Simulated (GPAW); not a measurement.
**Near-edge structure at the Li K edge of Li (Lithium, Im-3m)**

Aim: the near-edge shape at the Li K edge of Li (Lithium, Im-3m), and what the core hole does to it.

Method: X-ray absorption from dipole matrix elements to empty bands, plane-wave PAW LDA, in GPAW 26.7.0.

Report form: the programs' logs are mostly left out.

## 1. Set-up

The structure is cubic, space group Im-3m (No. 229). The conventional cell has a = 3.509 Å, b = 3.509 Å, c = 3.509 Å, α = 90.00°, β = 90.00°, γ = 90.00°. Nearest to Li lie 8 Li at 3.04 Å.

## 2. Ground state of the crystal

A plain self-consistent run shows whether there is a gap, which decides the set-up of the core-hole run.

Input file scf.py:

```python
import numpy as np
from ase import Atoms
from ase.parallel import parprint, paropen
from gpaw import GPAW, PW, FermiDirac, Mixer, MixerDif, setup_paths
from gpaw.test import gen
setup_paths.insert(0, '.')
gen('Li', name='nch1s', xcname='LDA', corehole=(1, 0, 0), write_xml=True)
from gpaw.mpi import world
world.barrier()

atoms = Atoms('Li',
    cell=[[-1.75465, 1.75465, 1.75465],
     [1.75465, -1.75465, 1.75465],
     [1.75465, 1.75465, -1.75465]],
    scaled_positions=[[0, 0, 0]],
    pbc=True)
atoms.calc = calc = GPAW(legacy_gpaw=True, mode=PW(500), xc='LDA', setups={0: 'nch1s'},
    kpts={'size': (10, 10, 10), 'gamma': True}, occupations=FermiDirac(0.05),
    charge=0, mixer=Mixer(0.1, 5, 50), maxiter=150,
    convergence={'density': 0.0001}, txt='scf.txt')
energy = atoms.get_potential_energy() + calc.get_reference_energy()
ef = calc.get_fermi_level()
out = dict(energy=energy, fermi=ef, forces=atoms.get_forces().tolist())
parprint(f'all-electron energy {energy:.4f} eV, Fermi level {ef:.4f} eV')
ev = np.array([[calc.get_eigenvalues(k, s) for k in range(len(calc.get_ibz_k_points()))] for s in range(calc.get_number_of_spins())])
out['homo'], out['lumo'], out['counts'] = ev[ev < ef].max(), ev[ev > ef].min(), sorted(set((ev < ef).sum((0, 2)).tolist()))
out['filled'] = (ev[:, 0] < ef).sum(1).tolist()
import json
with paropen('out.json', 'w') as f:
    json.dump(out, f)
```

Started as:

```sh
OMP_NUM_THREADS=1 mpirun -n 4 gpaw python scf.py
```

Elapsed: 2.3 s, on 4 MPI ranks of Arm Neoverse V2, shared host; peak memory 0.15 GiB; 8.8 s of CPU time.

The mesh shows no gap, so the system is treated as a metal and the core electron is put at the Fermi level (neutral cell).

## 3. Spectrum without a core hole, Li atom 1

Without a hole the spectrum is the empty density of states of the right symmetry on the absorber, weighted by matrix elements. It needs only the small cell and serves as the baseline. The data set with a hole of occupation 0 only carries the core orbital.

The absorber has 8 Li at 3.04 Å and 6 Li at 3.51 Å (cube and octahedron, as in bcc, site symmetry m-3m).

Input file xas.py:

```python
import numpy as np
from ase import Atoms
from ase.parallel import parprint, paropen
from gpaw import GPAW, PW, FermiDirac, Mixer, MixerDif, setup_paths
from gpaw.test import gen
setup_paths.insert(0, '.')
gen('Li', name='nch1s', xcname='LDA', corehole=(1, 0, 0), write_xml=True)
from gpaw.mpi import world
world.barrier()

atoms = Atoms('Li',
    cell=[[-1.75465, 1.75465, 1.75465],
     [1.75465, -1.75465, 1.75465],
     [1.75465, 1.75465, -1.75465]],
    scaled_positions=[[0, 0, 0]],
    pbc=True)
atoms.calc = calc = GPAW(legacy_gpaw=True, mode=PW(500), xc='LDA', setups={0: 'nch1s'},
    kpts={'size': (14, 14, 14), 'gamma': True}, occupations=FermiDirac(0.1),
    charge=0, mixer=Mixer(0.1, 5, 50), maxiter=150,
    convergence={'density': 0.0001}, txt='scf.txt')
energy = atoms.get_potential_energy() + calc.get_reference_energy()
ef = calc.get_fermi_level()
out = dict(energy=energy, fermi=ef, forces=atoms.get_forces().tolist())
parprint(f'all-electron energy {energy:.4f} eV, Fermi level {ef:.4f} eV')
ev = np.array([[calc.get_eigenvalues(k, s) for k in range(len(calc.get_ibz_k_points()))] for s in range(calc.get_number_of_spins())])
out['homo'], out['lumo'], out['counts'] = ev[ev < ef].max(), ev[ev > ef].min(), sorted(set((ev < ef).sum((0, 2)).tolist()))
out['filled'] = (ev[:, 0] < ef).sum(1).tolist()

from ase.units import Ha
from gpaw.xas import dipole_matrix_elements
nb = int(calc.get_number_of_electrons() / 2) + 16
top = nb
nscf = calc.fixed_density(kpts={'size': (12, 12, 12), 'gamma': True},
    convergence={'eigenstates': 1.0}, txt='nscf.txt')
nscf.diagonalize_full_hamiltonian(nbands=nb)
cell = atoms.cell.array
ops = [cell.T @ U.T @ np.linalg.inv(cell.T) for U in nscf.wfs.kd.symmetry.op_scc]
E = np.arange(-25, 34, 0.1)
fwhm = np.interp(E, [4, 25], [0.9, 3.5])
Y, X, zero, highest = 0, 0, 1e9, 1e9
for spin in range(nscf.get_number_of_spins()):
    wfs = nscf.wfs
    A = dipole_matrix_elements(wfs.setups[0])
    eps = np.zeros((wfs.kd.nibzkpts, nb))
    d = np.zeros((3, A.shape[1], wfs.kd.nibzkpts, nb), complex)
    for kpt in wfs.kpt_u:
        if kpt.s == spin and 0 in kpt.P_ani:
            eps[kpt.k] = kpt.eps_n * Ha
            d[:, :, kpt.k] = (kpt.weight * wfs.nspins / 2) ** 0.5 * np.inner(A, kpt.P_ani[0])
    world.sum(eps)
    world.sum(d)
    T = np.einsum('amkn,bmkn->abkn', d, d.conj()).real
    T = sum(np.einsum('ai,ijkn,bj->abkn', R, T, R) for R in ops) / len(ops)
    empty = eps > ef
    zero, highest = min(zero, eps[empty].min()), min(highest, eps[:, top - 1].min())
    lines = [(eps, T, empty)] if spin == 0 else lines + [(eps, T, empty)]
for eps, T, empty in lines:
    f = np.einsum('aakn->akn', T).reshape(3, -1)
    x = eps.ravel() - zero
    w = np.interp(x, E, fwhm) / 2.35482
    g = np.exp(-0.5 * ((E[:, None] - x) / w) ** 2) / (w * (2 * np.pi) ** 0.5)
    Y = Y + (f * empty.ravel()) @ g.T
    X = X + (f * ~empty.ravel()) @ g.T
out.update(E=E.round(2).tolist(), xas=Y.tolist(), xes=X.tolist(), zero=zero, valid=highest - zero, nk=len(eps), nb=nb)
for i in range(0, len(E), 10):
    parprint(f'{E[i]:7.2f}', *(f'{v:10.3e}' for v in Y[:, i]))
import json
with paropen('out.json', 'w') as f:
    json.dump(out, f)
```

Started as:

```sh
OMP_NUM_THREADS=1 mpirun -n 4 gpaw python xas.py
```

The job ended after 9.2 s (4 MPI ranks; peak memory 0.19 GiB; 37 s of CPU time).

The Li K spectrum, Li atom 1, no core hole (energy from the lowest empty level; intensity scaled to a mean of 1 over the first 20 eV):

```csv
E (eV),intensity
-2.0,0.00
-1.5,0.00
-1.0,0.01
-0.5,0.10
0.0,0.43
0.5,0.72
1.0,0.71
1.5,0.49
2.0,0.40
2.5,0.28
3.0,0.54
3.5,0.67
4.0,0.72
4.5,0.70
5.0,0.73
5.5,0.90
6.0,1.00
6.5,1.02
7.0,1.05
7.5,1.06
8.0,1.13
8.5,1.28
9.0,1.44
9.5,1.58
10.0,1.69
10.5,1.82
11.0,1.95
11.5,1.96
12.0,1.78
12.5,1.46
13.0,1.12
13.5,0.86
14.0,0.70
14.5,0.65
15.0,0.68
15.5,0.76
16.0,0.87
16.5,0.95
17.0,0.98
17.5,0.97
18.0,0.95
18.5,0.92
19.0,0.89
19.5,0.87
20.0,0.85
20.5,0.84
21.0,0.83
21.5,0.83
22.0,0.83
22.5,0.82
23.0,0.79
23.5,0.76
24.0,0.72
24.5,0.69
25.0,0.67
25.5,0.66
26.0,0.67
26.5,0.68
27.0,0.69
27.5,0.70
28.0,0.69
28.5,0.68
29.0,0.65
29.5,0.62
30.0,0.58
30.5,0.55
31.0,0.53
31.5,0.51
32.0,0.49
```

Main maxima below 24 eV (height): 0.7 eV (0.76), 4.2 eV (0.73), 11.3 eV (1.98) and 17.1 eV (0.98). A K edge sees empty p states on the absorber.

The same matrix elements for filled bands give the Li K emission of Li atom 1 (ground-state approximation; energy from the lowest empty level, largest value 1):

```csv
E (eV),emission
-24.00,0.00
-23.25,0.00
-22.50,0.00
-21.75,0.00
-21.00,0.00
-20.25,0.00
-19.50,0.00
-18.75,0.00
-18.00,0.00
-17.25,0.00
-16.50,0.00
-15.75,0.00
-15.00,0.00
-14.25,0.00
-13.50,0.00
-12.75,0.00
-12.00,0.00
-11.25,0.00
-10.50,0.00
-9.75,0.00
-9.00,0.00
-8.25,0.00
-7.50,0.00
-6.75,0.00
-6.00,0.00
-5.25,0.00
-4.50,0.00
-3.75,0.01
-3.00,0.09
-2.25,0.32
-1.50,0.64
-0.75,0.97
0.00,0.62
0.75,0.03
1.50,0.00
2.25,0.00
3.00,0.00
```

Emission maxima: -0.6 eV (1.00).

## 4. Reference energy of the supercell

The photon energy needs a difference of total energies, so the cell and mesh of the coming hole run are first run without a hole.

scf.py: that of step 2 with these lines changed.

```diff
@@ -10,10 +10,24 @@
 
-atoms = Atoms('Li',
-    cell=[[-1.75465, 1.75465, 1.75465],
-     [1.75465, -1.75465, 1.75465],
-     [1.75465, 1.75465, -1.75465]],
-    scaled_positions=[[0, 0, 0]],
+atoms = Atoms('Li15',
+    cell=[[-5.26395, 5.26395, -1.75465],
+     [-5.26395, 1.75465, 5.26395],
+     [5.26395, 1.75465, 5.26395]],
+    scaled_positions=[[0, 0, 0],
+     [0.2, 0.26666667, 0.13333333],
+     [0.6, 0.13333333, 0.06666667],
+     [0.4, 0.53333333, 0.26666667],
+     [0.8, 0.4, 0.2],
+     [0.8, 0.06666667, 0.53333333],
+     [0, 0.66666667, 0.33333333],
+     [0.6, 0.8, 0.4],
+     [0.4, 0.2, 0.6],
+     [0.2, 0.93333333, 0.46666667],
+     [0, 0.33333333, 0.66666667],
+     [0.6, 0.46666667, 0.73333333],
+     [0.2, 0.6, 0.8],
+     [0.8, 0.73333333, 0.86666667],
+     [0.4, 0.86666667, 0.93333333]],
     pbc=True)
 atoms.calc = calc = GPAW(legacy_gpaw=True, mode=PW(500), xc='LDA', setups={0: 'nch1s'},
-    kpts={'size': (10, 10, 10), 'gamma': True}, occupations=FermiDirac(0.05),
+    kpts={'size': (5, 5, 5), 'gamma': True}, occupations=FermiDirac(0.1),
     charge=0, mixer=Mixer(0.1, 5, 50), maxiter=150,
```

Started as:

```sh
OMP_NUM_THREADS=1 mpirun -n 4 gpaw python scf.py
```

Wall time 10 s (4 MPI ranks); peak memory 0.31 GiB; 41 s of CPU time.

Reference energy: -3024.464 eV with the cores included.

## 5. Spectrum with XCH, Li atom 1

The holes are 7.6 Å apart. In GPAW the data set carries the hole's charge, so charge=0 means a charged cell and charge=-1 a neutral one. The excited electron is kept in the cell, where it fills the lowest empty states and screens the hole. After the field has converged, empty bands are computed with the density fixed and the dipole matrix elements are summed.

xas.py: that of step 3 with these lines changed.

```diff
@@ -6,3 +6,3 @@
 setup_paths.insert(0, '.')
-gen('Li', name='nch1s', xcname='LDA', corehole=(1, 0, 0), write_xml=True)
+gen('Li', name='fch1s', xcname='LDA', corehole=(1, 0, 1), write_xml=True)
 from gpaw.mpi import world
@@ -10,11 +10,25 @@
 
-atoms = Atoms('Li',
-    cell=[[-1.75465, 1.75465, 1.75465],
-     [1.75465, -1.75465, 1.75465],
-     [1.75465, 1.75465, -1.75465]],
-    scaled_positions=[[0, 0, 0]],
+atoms = Atoms('Li15',
+    cell=[[-5.26395, 5.26395, -1.75465],
+     [-5.26395, 1.75465, 5.26395],
+     [5.26395, 1.75465, 5.26395]],
+    scaled_positions=[[0, 0, 0],
+     [0.2, 0.26666667, 0.13333333],
+     [0.6, 0.13333333, 0.06666667],
+     [0.4, 0.53333333, 0.26666667],
+     [0.8, 0.4, 0.2],
+     [0.8, 0.06666667, 0.53333333],
+     [0, 0.66666667, 0.33333333],
+     [0.6, 0.8, 0.4],
+     [0.4, 0.2, 0.6],
+     [0.2, 0.93333333, 0.46666667],
+     [0, 0.33333333, 0.66666667],
+     [0.6, 0.46666667, 0.73333333],
+     [0.2, 0.6, 0.8],
+     [0.8, 0.73333333, 0.86666667],
+     [0.4, 0.86666667, 0.93333333]],
     pbc=True)
-atoms.calc = calc = GPAW(legacy_gpaw=True, mode=PW(500), xc='LDA', setups={0: 'nch1s'},
-    kpts={'size': (14, 14, 14), 'gamma': True}, occupations=FermiDirac(0.1),
-    charge=0, mixer=Mixer(0.1, 5, 50), maxiter=150,
+atoms.calc = calc = GPAW(legacy_gpaw=True, mode=PW(500), xc='LDA', setups={0: 'fch1s'},
+    kpts={'size': (5, 5, 5), 'gamma': True}, occupations=FermiDirac(0.1),
+    charge=-1, mixer=Mixer(0.1, 5, 50), maxiter=150,
     convergence={'density': 0.0001}, txt='scf.txt')
@@ -30,10 +44,9 @@
 from gpaw.xas import dipole_matrix_elements
-nb = int(calc.get_number_of_electrons() / 2) + 16
-top = nb
-nscf = calc.fixed_density(kpts={'size': (12, 12, 12), 'gamma': True},
-    convergence={'eigenstates': 1.0}, txt='nscf.txt')
-nscf.diagonalize_full_hamiltonian(nbands=nb)
+nb = int(calc.get_number_of_electrons() / 2) + 195
+top, nb = nb, nb + 8 + nb // 12
+nscf = calc.fixed_density(kpts={'size': (6, 6, 6), 'gamma': True}, nbands=nb,
+    convergence={'bands': top, 'eigenstates': 1e-5}, maxiter=60, txt='nscf.txt')
 cell = atoms.cell.array
 ops = [cell.T @ U.T @ np.linalg.inv(cell.T) for U in nscf.wfs.kd.symmetry.op_scc]
-E = np.arange(-25, 34, 0.1)
+E = np.arange(-6, 34, 0.1)
 fwhm = np.interp(E, [4, 25], [0.9, 3.5])
```

Started as:

```sh
OMP_NUM_THREADS=1 mpirun -n 4 gpaw python xas.py
```

Elapsed: 6.4 min, on 4 MPI ranks; peak memory 0.74 GiB; 26 min of CPU time.

The Li K spectrum, Li atom 1, excited-electron core hole (neutral cell) (energy from the lowest empty level; intensity scaled to a mean of 1 over the first 20 eV):

```csv
E (eV),intensity
-2.0,0.00
-1.4,0.00
-0.8,0.04
-0.2,0.60
0.4,1.32
1.0,0.87
1.6,0.58
2.2,0.64
2.8,1.10
3.4,1.36
4.0,1.35
4.6,1.49
5.2,1.61
5.8,1.47
6.4,1.35
7.0,1.39
7.6,1.52
8.2,1.66
8.8,1.62
9.4,1.40
10.0,1.20
10.6,1.06
11.2,0.92
11.8,0.76
12.4,0.60
13.0,0.48
13.6,0.42
14.2,0.45
14.8,0.55
15.4,0.68
16.0,0.78
16.6,0.80
17.2,0.78
17.8,0.74
18.4,0.71
19.0,0.69
19.6,0.68
20.2,0.68
20.8,0.69
21.4,0.68
22.0,0.66
22.6,0.64
23.2,0.61
23.8,0.58
24.4,0.56
25.0,0.56
25.6,0.56
26.2,0.58
26.8,0.58
27.4,0.58
28.0,0.56
28.6,0.54
29.2,0.51
29.8,0.48
30.4,0.46
31.0,0.45
31.6,0.43
```

Main maxima below 24 eV (height): 0.4 eV (1.32), 5.1 eV (1.62), 8.4 eV (1.67) and 16.6 eV (0.80). 

The total-energy difference is 57.22 eV. One term is added: -3.34 eV, since the hole is spin-paired here and a spin-polarised one costs that much less in the free atom (computed apart). The photon energy is then 53.88 eV. The tabulated edge of the element is 54.7 eV. The functional leaves an error in such absolute values: in the free atom LDA prices this hole 1.0 eV below PBE (computed apart), and PBE is itself good to a few eV.

## 6. Cell without a hole, the energy reference

The cell and mesh change for the next run, so it gets a reference energy of its own.

Input file scf.py:

```python
import numpy as np
from ase import Atoms
from ase.parallel import parprint, paropen
from gpaw import GPAW, PW, FermiDirac, Mixer, MixerDif, setup_paths
from gpaw.test import gen
setup_paths.insert(0, '.')
gen('Li', name='nch1s', xcname='LDA', corehole=(1, 0, 0), write_xml=True)
from gpaw.mpi import world
world.barrier()

atoms = Atoms('Li',
    cell=[[-1.75465, 1.75465, 1.75465],
     [1.75465, -1.75465, 1.75465],
     [1.75465, 1.75465, -1.75465]],
    scaled_positions=[[0, 0, 0]],
    pbc=True)
atoms.calc = calc = GPAW(legacy_gpaw=True, mode=PW(500), xc='LDA', setups={0: 'nch1s'},
    kpts={'size': (10, 10, 10), 'gamma': True}, occupations=FermiDirac(0.1),
    charge=0, mixer=Mixer(0.1, 5, 50), maxiter=150,
    convergence={'density': 0.0001}, txt='scf.txt')
energy = atoms.get_potential_energy() + calc.get_reference_energy()
ef = calc.get_fermi_level()
out = dict(energy=energy, fermi=ef, forces=atoms.get_forces().tolist())
parprint(f'all-electron energy {energy:.4f} eV, Fermi level {ef:.4f} eV')
ev = np.array([[calc.get_eigenvalues(k, s) for k in range(len(calc.get_ibz_k_points()))] for s in range(calc.get_number_of_spins())])
out['homo'], out['lumo'], out['counts'] = ev[ev < ef].max(), ev[ev > ef].min(), sorted(set((ev < ef).sum((0, 2)).tolist()))
out['filled'] = (ev[:, 0] < ef).sum(1).tolist()
import json
with paropen('out.json', 'w') as f:
    json.dump(out, f)
```

Started as:

```sh
OMP_NUM_THREADS=1 mpirun -n 4 gpaw python scf.py
```

It took 2.3 s on 4 MPI ranks; peak memory 0.15 GiB.

## 7. Spectrum with XCH, Li atom 1

A smaller cell brings the holes closer; here they are 3.0 Å apart.

Changed against the first core-hole run: supercell atoms from 15 to 1; the field's mesh follows (5×5×5 to 10×10×10).

xas.py: that of step 5 with these lines changed.

```diff
@@ -10,24 +10,10 @@
 
-atoms = Atoms('Li15',
-    cell=[[-5.26395, 5.26395, -1.75465],
-     [-5.26395, 1.75465, 5.26395],
-     [5.26395, 1.75465, 5.26395]],
-    scaled_positions=[[0, 0, 0],
-     [0.2, 0.26666667, 0.13333333],
-     [0.6, 0.13333333, 0.06666667],
-     [0.4, 0.53333333, 0.26666667],
-     [0.8, 0.4, 0.2],
-     [0.8, 0.06666667, 0.53333333],
-     [0, 0.66666667, 0.33333333],
-     [0.6, 0.8, 0.4],
-     [0.4, 0.2, 0.6],
-     [0.2, 0.93333333, 0.46666667],
-     [0, 0.33333333, 0.66666667],
-     [0.6, 0.46666667, 0.73333333],
-     [0.2, 0.6, 0.8],
-     [0.8, 0.73333333, 0.86666667],
-     [0.4, 0.86666667, 0.93333333]],
+atoms = Atoms('Li',
+    cell=[[-1.75465, 1.75465, 1.75465],
+     [1.75465, -1.75465, 1.75465],
+     [1.75465, 1.75465, -1.75465]],
+    scaled_positions=[[0, 0, 0]],
     pbc=True)
 atoms.calc = calc = GPAW(legacy_gpaw=True, mode=PW(500), xc='LDA', setups={0: 'fch1s'},
-    kpts={'size': (5, 5, 5), 'gamma': True}, occupations=FermiDirac(0.1),
+    kpts={'size': (10, 10, 10), 'gamma': True}, occupations=FermiDirac(0.1),
     charge=-1, mixer=Mixer(0.1, 5, 50), maxiter=150,
@@ -44,6 +30,7 @@
 from gpaw.xas import dipole_matrix_elements
-nb = int(calc.get_number_of_electrons() / 2) + 195
-top, nb = nb, nb + 8 + nb // 12
-nscf = calc.fixed_density(kpts={'size': (6, 6, 6), 'gamma': True}, nbands=nb,
-    convergence={'bands': top, 'eigenstates': 1e-5}, maxiter=60, txt='nscf.txt')
+nb = int(calc.get_number_of_electrons() / 2) + 16
+top = nb
+nscf = calc.fixed_density(kpts={'size': (12, 12, 12), 'gamma': True},
+    convergence={'eigenstates': 1.0}, txt='nscf.txt')
+nscf.diagonalize_full_hamiltonian(nbands=nb)
 cell = atoms.cell.array
```

Started as:

```sh
OMP_NUM_THREADS=1 mpirun -n 4 gpaw python xas.py
```

Run time: 8.9 s. Hardware: 4 MPI ranks; peak memory 0.19 GiB; 35 s of CPU time.

These settings depart from the first run's and aren't meant as converged.

The scaled spectrum changes by 60 % r.m.s. Another feature, at 6.8 eV (3.16), becomes the highest below 16 eV; the one at 8.4 eV is gone.

```csv
E (eV),first run,this run
-2.0,0.00,0.00
-0.5,0.20,0.07
1.0,0.87,0.79
2.5,0.83,1.20
4.0,1.35,1.67
5.5,1.56,1.92
7.0,1.39,3.05
8.5,1.67,0.23
10.0,1.20,0.15
11.5,0.84,0.32
13.0,0.48,0.78
14.5,0.49,0.84
16.0,0.78,0.66
17.5,0.76,0.76
19.0,0.69,0.88
20.5,0.69,0.68
22.0,0.66,0.60
23.5,0.59,0.63
25.0,0.56,0.54
26.5,0.58,0.46
28.0,0.56,0.42
29.5,0.50,0.40
```

## 8. Reference energy of the supercell

The cell, mesh and cutoff change for the next run, so it gets a reference energy of its own.

scf.py: that of step 6 with these lines changed.

```diff
@@ -10,10 +10,24 @@
 
-atoms = Atoms('Li',
-    cell=[[-1.75465, 1.75465, 1.75465],
-     [1.75465, -1.75465, 1.75465],
-     [1.75465, 1.75465, -1.75465]],
-    scaled_positions=[[0, 0, 0]],
+atoms = Atoms('Li15',
+    cell=[[-5.26395, 5.26395, -1.75465],
+     [-5.26395, 1.75465, 5.26395],
+     [5.26395, 1.75465, 5.26395]],
+    scaled_positions=[[0, 0, 0],
+     [0.2, 0.26666667, 0.13333333],
+     [0.6, 0.13333333, 0.06666667],
+     [0.4, 0.53333333, 0.26666667],
+     [0.8, 0.4, 0.2],
+     [0.8, 0.06666667, 0.53333333],
+     [0, 0.66666667, 0.33333333],
+     [0.6, 0.8, 0.4],
+     [0.4, 0.2, 0.6],
+     [0.2, 0.93333333, 0.46666667],
+     [0, 0.33333333, 0.66666667],
+     [0.6, 0.46666667, 0.73333333],
+     [0.2, 0.6, 0.8],
+     [0.8, 0.73333333, 0.86666667],
+     [0.4, 0.86666667, 0.93333333]],
     pbc=True)
-atoms.calc = calc = GPAW(legacy_gpaw=True, mode=PW(500), xc='LDA', setups={0: 'nch1s'},
-    kpts={'size': (10, 10, 10), 'gamma': True}, occupations=FermiDirac(0.1),
+atoms.calc = calc = GPAW(legacy_gpaw=True, mode=PW(300), xc='LDA', setups={0: 'nch1s'},
+    kpts={'size': (5, 5, 5), 'gamma': True}, occupations=FermiDirac(0.1),
     charge=0, mixer=Mixer(0.1, 5, 50), maxiter=150,
```

Started as:

```sh
OMP_NUM_THREADS=1 mpirun -n 4 gpaw python scf.py
```

The job ended after 5.3 s (4 MPI ranks; peak memory 0.24 GiB).

Reference energy: -3024.462 eV with the cores included.

(Part 1 of 2 ends here.)

[Logs are printed without paths, hosts, clocks, repeated set-up lines and the standing remarks that a program may print on its own settings, such as how far it seeks lower states.]

[Hosts, paths, dates, database ids (printed as entryN), source tags and the programs' standing remarks are cut or masked in the printed files.]

[Lists of maxima count a maximum above −3 eV only where it reaches 4 % of the highest in the window and stands out from its surroundings by 2 % of it (1.5 % where it reaches 55 %); shoulders and weaker maxima are passed over, and of the rest the first, up to two pre-edge ones and the few strongest are named.]
